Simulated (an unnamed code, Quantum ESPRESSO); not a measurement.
# 1T-TiS2, 2 layers, AB stacking: capacitance across a vacuum gap, part 5 of 5

Aim: potential against charge for 1T-TiS2, 2 layers, AB stacking facing a metal electrode, and the capacitance that follows.

Quantum ESPRESSO 7.5; plane-wave DFT, PBE, GBRV ultrasoft pseudopotentials; geometry by the unnamed code with PAW datasets.

So far. Step 8 (Ground state: charge 0.0604 e): The electrode's potential over the Fermi level goes from 9.494 to 13.204 eV, the far face's from 5.833 to 5.845 eV. Step 8 (Ground state: charge 0.0604 e): Gauss's law asks for a slope of 180.95 q/A = 1.115 eV/Å in the gap; the run gives 1.115.

## 10. Self-consistent run: between two electrodes with a field of 0.002 Ry/bohr

bc2 puts electrodes at both ends of the cell; esm_efield times the cell length sets the bias between them, and the slab stays neutral.

File bc2.in:

```
&control
  prefix = 'bc2'
  outdir = './out'
  pseudo_dir = './pseudo'
  calculation = 'scf'
  tprnfor = .true.
/
&system
  ibrav = 0
  nat = 6
  ntyp = 2
  ecutwfc = 40
  ecutrho = 200
  occupations = 'smearing'
  smearing = 'fd'
  degauss = 0.004
  assume_isolated = 'esm'
  esm_bc = 'bc2'
  esm_efield = 0.002
/
&electrons
  conv_thr = 1e-07
  mixing_beta = 0.4
  electron_maxstep = 120
  mixing_mode = 'local-TF'
/
ATOMIC_SPECIES
  S   32.0600  s_pbe_v1.4.uspp.F.UPF
  Ti  47.8670  ti_pbe_v1.4.uspp.F.UPF
CELL_PARAMETERS angstrom
  3.36452520727065 -0.00000000000000 -0.00000000000000
  -1.68226260363533 2.91376430116949 -0.00000000000000
  -0.00000000000000 -0.00000000000000 25.52776578450000
ATOMIC_POSITIONS crystal
  S   0.666666666667 0.333333333333 -0.170328907656
  Ti  0.000000000000 -0.000000000000 -0.114090200212
  S   0.333333333333 0.666666666667 -0.058153945228
  S   -0.000000000000 -0.000000000000 0.058153951635
  Ti  0.333333333333 0.666666666667 0.114090203621
  S   0.666666666667 0.333333333333 0.170328907656
K_POINTS automatic
  24 24 1 0 0 0
```

Run with:

```console
> OMP_NUM_THREADS=1 mpirun -n 4 pw.x -nk 4 -in bc2.in > bc2.out
```

Log:

```text
[banner, memory and clock lines left out]
Program PWSCF v.7.5 starts
[citation notice left out]

[...]
Message from routine setup:
[...]
bravais-lattice index     =            0
     lattice parameter (alat)  =       6.3580  a.u.
     unit-cell volume          =    1688.8365 (a.u.)^3
     number of atoms/cell      =            6
     number of atomic types    =            2
     number of electrons       =        48.00
     number of Kohn-Sham states=           29
     kinetic-energy cutoff     =      40.0000  Ry
     charge density cutoff     =     200.0000  Ry
     scf convergence threshold =      1.0E-07
     mixing beta               =       0.4000
     number of iterations used =            8  local-TF  mixing
     Exchange-correlation=  SLA  PW   PBX  PBC
                           (   1   4   3   4   0   0   0)

     Effective Screening Medium Method
     Boundary Conditions: Metal-Slab-Metal
     total charge in unit cell        =   0.0000
     field strength                   =   0.0020 Ry/a.u.
     grid points for fit at edges     =        4

[...]
PseudoPot. # 1 for S  read from file:
     ./pseudo/s_pbe_v1.4.uspp.F.UPF
     Pseudo is Ultrasoft + core correction, Zval =  6.0
     Generated by new atomic code, or converted to UPF format
     Using radial grid of  907 points,  6 beta functions with:
                l(1) =   0
                l(2) =   0
                l(3) =   1
                l(4) =   1
                l(5) =   2
                l(6) =   2
     Q(r) pseudized with  8 coefficients,  rinner =    1.300   1.300   1.300
                                                       1.300   1.300

     PseudoPot. # 2 for Ti read from file:
     ./pseudo/ti_pbe_v1.4.uspp.F.UPF
     Pseudo is Ultrasoft + core correction, Zval = 12.0
     Generated by new atomic code, or converted to UPF format
     Using radial grid of  851 points,  6 beta functions with:
                l(1) =   0
                l(2) =   0
                l(3) =   1
                l(4) =   1
                l(5) =   2
                l(6) =   2
     Q(r) pseudized with  6 coefficients,  rinner =    1.000   1.000   1.000
                                                       1.000   1.000

     atomic species   valence    mass     pseudopotential
     S                 6.00    32.06000     S ( 1.00)
     Ti               12.00    47.86700     Ti( 1.00)

      6 Sym. Ops. (no inversion) found ( 6 have fractional translation)

[...]
number of k points=    61  Fermi-Dirac smearing, width (Ry)=  0.0040
[...]
Dense  grid:    80827 G-vectors     FFT dimensions: (  30,  30, 225)

     Smooth grid:    57621 G-vectors     FFT dimensions: (  27,  27, 200)

     Check: negative core charge=   -0.000001

     Initial potential from superposition of free atoms

     starting charge      45.9998, renormalised to      48.0000

     negative rho (up, down):  6.401E-03 0.000E+00
     Starting wfcs are   36 randomized atomic wfcs

     Self-consistent Calculation

     iteration #  1     ecut=    40.00 Ry     beta= 0.40
     Davidson diagonalization with overlap
     ethr =  1.00E-02,  avg # of iterations =  2.0

     Threshold (ethr) on eigenvalues was too large:
     Diagonalizing with lowered threshold

     Davidson diagonalization with overlap
     ethr =  4.82E-04,  avg # of iterations =  8.0

     negative rho (up, down):  4.837E-03 0.000E+00

     total energy              =    -335.49880569 Ry
     estimated scf accuracy    <       0.37305609 Ry

     iteration #  2     ecut=    40.00 Ry     beta= 0.40
[...]
negative rho (up, down):  3.078E-03 0.000E+00

[...]
total energy              =    -335.42146369 Ry
     estimated scf accuracy    <       0.23625922 Ry

     iteration #  3     ecut=    40.00 Ry     beta= 0.40
[...]
negative rho (up, down):  2.567E-03 0.000E+00

[...]
total energy              =    -335.40673692 Ry
     estimated scf accuracy    <       0.11936772 Ry

     iteration #  4     ecut=    40.00 Ry     beta= 0.40
[...]
negative rho (up, down):  2.351E-03 0.000E+00

[...]
total energy              =    -335.41298393 Ry
     estimated scf accuracy    <       0.03865250 Ry

     iteration #  5     ecut=    40.00 Ry     beta= 0.40
[...]
negative rho (up, down):  2.514E-03 0.000E+00

[...]
total energy              =    -335.46154066 Ry
     estimated scf accuracy    <       0.05958026 Ry

     iteration #  6     ecut=    40.00 Ry     beta= 0.40
[...]
negative rho (up, down):  2.461E-03 0.000E+00

[...]
total energy              =    -335.45569091 Ry
     estimated scf accuracy    <       0.02734687 Ry

[...]
iteration # 24     ecut=    40.00 Ry     beta= 0.40
[...]
negative rho (up, down):  5.819E-03 0.000E+00

[...]
total energy              =    -335.46183565 Ry
     estimated scf accuracy    <       0.00000011 Ry

     iteration # 25     ecut=    40.00 Ry     beta= 0.40
[...]
negative rho (up, down):  5.825E-03 0.000E+00

[...]
total energy              =    -335.46184109 Ry
     estimated scf accuracy    <       0.00000026 Ry

     iteration # 26     ecut=    40.00 Ry     beta= 0.40
[...]
negative rho (up, down):  5.822E-03 0.000E+00

[...]
total energy              =    -335.46184641 Ry
     estimated scf accuracy    <       0.00000017 Ry

     iteration # 27     ecut=    40.00 Ry     beta= 0.40
[...]
negative rho (up, down):  5.806E-03 0.000E+00

[...]
End of self-consistent calculation

          k = 0.0000 0.0000 0.0000 (  7165 PWs)   bands (ev):

   -62.7130 -62.6974 -38.9505 -38.9356 -38.8948 -38.8948 -38.8786 -38.8786
   -18.8707 -18.7066 -17.6719 -17.4400 -10.2084  -9.5169  -7.8394  -7.8394
    -7.8112  -7.8112  -7.0754  -6.0176  -5.0550  -5.0550  -4.9763  -4.9763
    -4.6152  -4.6152  -4.5981  -4.5981  -4.1184

          k = 0.0000 0.0481 0.0000 (  7209 PWs)   bands (ev):

   -62.7128 -62.6972 -38.9500 -38.9351 -38.8974 -38.8954 -38.8812 -38.8792
   -18.8492 -18.6853 -17.6634 -17.4334 -10.1841  -9.4948  -7.9353  -7.8934
    -7.8324  -7.8033  -6.9650  -5.9790  -5.3083  -5.2318  -5.2090  -5.1380
    -4.5184  -4.4872  -4.4689  -4.4363  -4.0713

[...]
the Fermi energy is    -5.1745 ev

!    total energy              =    -335.46184742 Ry
     estimated scf accuracy    <       0.00000005 Ry
     smearing contrib. (-TS)   =      -0.00064529 Ry
     internal energy E=F+TS    =    -335.46120213 Ry

     The total energy is F=E-TS. E is the sum of the following terms:
     one-electron contribution =  -14471.84830885 Ry
     hartree contribution      =    7229.22697108 Ry
     xc contribution           =     -69.87455985 Ry
     ewald contribution        =    6977.03469549 Ry

     convergence has been achieved in  27 iterations

     negative rho (up, down):  5.806E-03 0.000E+00

     Forces acting on atoms (cartesian axes, Ry/au):

     atom    1 type  1   force =     0.00000000    0.00000000   -0.00342317
     atom    2 type  2   force =     0.00000000    0.00000000   -0.00347272
     atom    3 type  1   force =     0.00000000   -0.00000000   -0.00059400
     atom    4 type  1   force =     0.00000000   -0.00000000    0.00112834
     atom    5 type  2   force =     0.00000000   -0.00000000    0.00230819
     atom    6 type  1   force =     0.00000000    0.00000000    0.00402040

     Total force =     0.006848     Total SCF correction =     0.000717
     SCF correction compared to forces is large: reduce conv_thr to get better values

[...]
```

Read from the output:

- Fermi energy: -5.175 eV
- slope of the potential below: -0.08719 eV/Å
- vacuum line at the lower end of the cell, over the Fermi level: 6.487 eV
- slope of the potential above: -0.08716 eV/Å
- vacuum line at the upper end of the cell, over the Fermi level: 5.175 eV

The potential energy, planar mean oscillates, so the rows of the table below give means over windows of 1 Å about each position, cut where the curve ends. Its maxima inside the range that stand out by 2 % of the span (Å: eV): -3.6: -5.72, -2.2: -5.77, 0.0: 4.95, 2.2: -5.78, 3.6: -5.74, 6.7: 5.67. Its minima: -4.3: -11.6, -3.0: -14.8, -1.5: -11.5, 1.5: -11.5, 3.0: -14.8, 4.3: -11.6.

Electrostatic potential energy of an electron; zero at the Fermi level. Potential energy, planar mean against z; means over each step:

```
z (Å)  potential energy, planar mean (eV)
  -12                                6.42
  -11                                6.33
  -10                                6.25
   -9                                6.16
   -8                                6.07
   -7                                5.97
   -6                                5.54
   -5                               -1.21
   -4                               -8.70
   -3                               -12.1
   -2                               -8.37
   -1                               -3.84
    0                                4.52
    1                               -3.85
    2                               -8.39
    3                               -12.1
    4                               -8.72
    5                               -1.26
    6                                5.39
    7                                5.66
    8                                5.59
    9                                5.50
   10                                5.42
   11                                5.33
   12                                5.24
```

The set field of 0.051 V/Å over 25.5 Å is a bias of 1.31 V; the two ends of the cell differ by 1.31 eV. The slope in the vacuum is 0.087 eV/Å in size, more than the set field, because the slab carries little of the drop.

## 11. SCF with pw.x: charge 0.0151 e a cell

File q3.w0.in:

```
&control
  prefix = 'q3.w0'
  outdir = './out'
  pseudo_dir = './pseudo'
  calculation = 'scf'
  tprnfor = .true.
/
&system
  ibrav = 0
  nat = 6
  ntyp = 2
  ecutwfc = 40
  ecutrho = 200
  occupations = 'smearing'
  smearing = 'fd'
  degauss = 0.004
  assume_isolated = 'esm'
  esm_bc = 'bc3'
  tot_charge = 0.0151
/
&electrons
  conv_thr = 1e-08
  mixing_beta = 0.4
  electron_maxstep = 120
  mixing_mode = 'local-TF'
  diagonalization = 'ppcg'
/
ATOMIC_SPECIES
  S   32.0600  s_pbe_v1.4.uspp.F.UPF
  Ti  47.8670  ti_pbe_v1.4.uspp.F.UPF
CELL_PARAMETERS angstrom
  3.36452520727065 -0.00000000000000 -0.00000000000000
  -1.68226260363533 2.91376430116949 -0.00000000000000
  -0.00000000000000 -0.00000000000000 25.52776578450000
ATOMIC_POSITIONS crystal
  S   0.666666666667 0.333333333333 -0.131155875106
  Ti  0.000000000000 -0.000000000000 -0.074917167663
  S   0.333333333333 0.666666666667 -0.018980912679
  S   -0.000000000000 -0.000000000000 0.097326984185
  Ti  0.333333333333 0.666666666667 0.153263236171
  S   0.666666666667 0.333333333333 0.209501940206
K_POINTS automatic
  24 24 1 0 0 0
```

Run with:

```console
> OMP_NUM_THREADS=1 mpirun -n 4 pw.x -nk 4 -in q3.w0.in > q3.w0.out
```

Log:

```text
[banner, memory and clock lines left out]
Program PWSCF v.7.5 starts

          URL

 %%%%%%%%%%%%%%%%%%%%%%%%%%%%%%%%%%%%%%%%%%%%%%%%%%%%%%%%%%%%%%%%%%%%%%%%%%%%%%
     Error in routine iosys (1):
     PPCG diagonalization not supported anymore (Dec. 2024)
 %%%%%%%%%%%%%%%%%%%%%%%%%%%%%%%%%%%%%%%%%%%%%%%%%%%%%%%%%%%%%%%%%%%%%%%%%%%%%%

     stopping ...
[the rest left out]
```

The program refused the input before any cycle.

The fault put into the input: an eigensolver that this release has dropped (electrons.diagonalization = "ppcg").

The message: “iosys (1): PPCG diagonalization not supported anymore (Dec. 2024)”. This release no longer has that solver; david, paro or rmm-davidson serve.

## 12. The arithmetic

Between the smallest and the largest positive charge, Δq = 0.0453 e on A = 9.803 Å² and ΔV = 5.548 V. C = Δq/(A ΔV) = 8.3289e-04 e/(V Å²) = 1.33 µF/cm² (1 e/Å² = 1602 µC/cm²). A plate capacitor with that value has a gap of ε₀/C = 8.854/1.33 = 6.64 Å.

## 13. Outcome

```yaml
mean_capacitance: 1.35 μF/cm²
effective_gap_eps_0_c: 6.57 Å
top_atoms_to_the_electrode: 7.42 Å
work_function_of_the_neutral_slab_potential_of_zero_charge_against_vacuum: 5.83 eV
```

**Reading.** Across 7.4 Å of vacuum the capacitance comes to 1.35 μF/cm² (PBE, GBRV ultrasoft). The effective gap is 0.85 Å shorter than the distance from the top atoms, because the added charge sits in front of them; this is the image plane. The far face's work function moves by 0.02 eV over the series, so the slab screens the field as a good metal does. The differential capacitance goes from 1.37 µF/cm² on the electron side to 1.33 µF/cm² on the hole side. The ions are fixed at the PBE-D3(BJ) geometry, so no force or energy of the charged cells enters.

[Logs are printed without paths, hosts, clocks, repeated set-up lines and the standing remarks that a program may print on its own settings, such as how far it seeks lower states.]

[Hosts, paths, dates, database ids (printed as entryN), source tags and the programs' standing remarks are cut or masked in the printed files.]

[Maps of the electrostatic potential energy from the unnamed code leave out the sawtooth potential of an applied field or a dipole correction, so their vacuum need not be flat; planar profiles and work functions include it.]
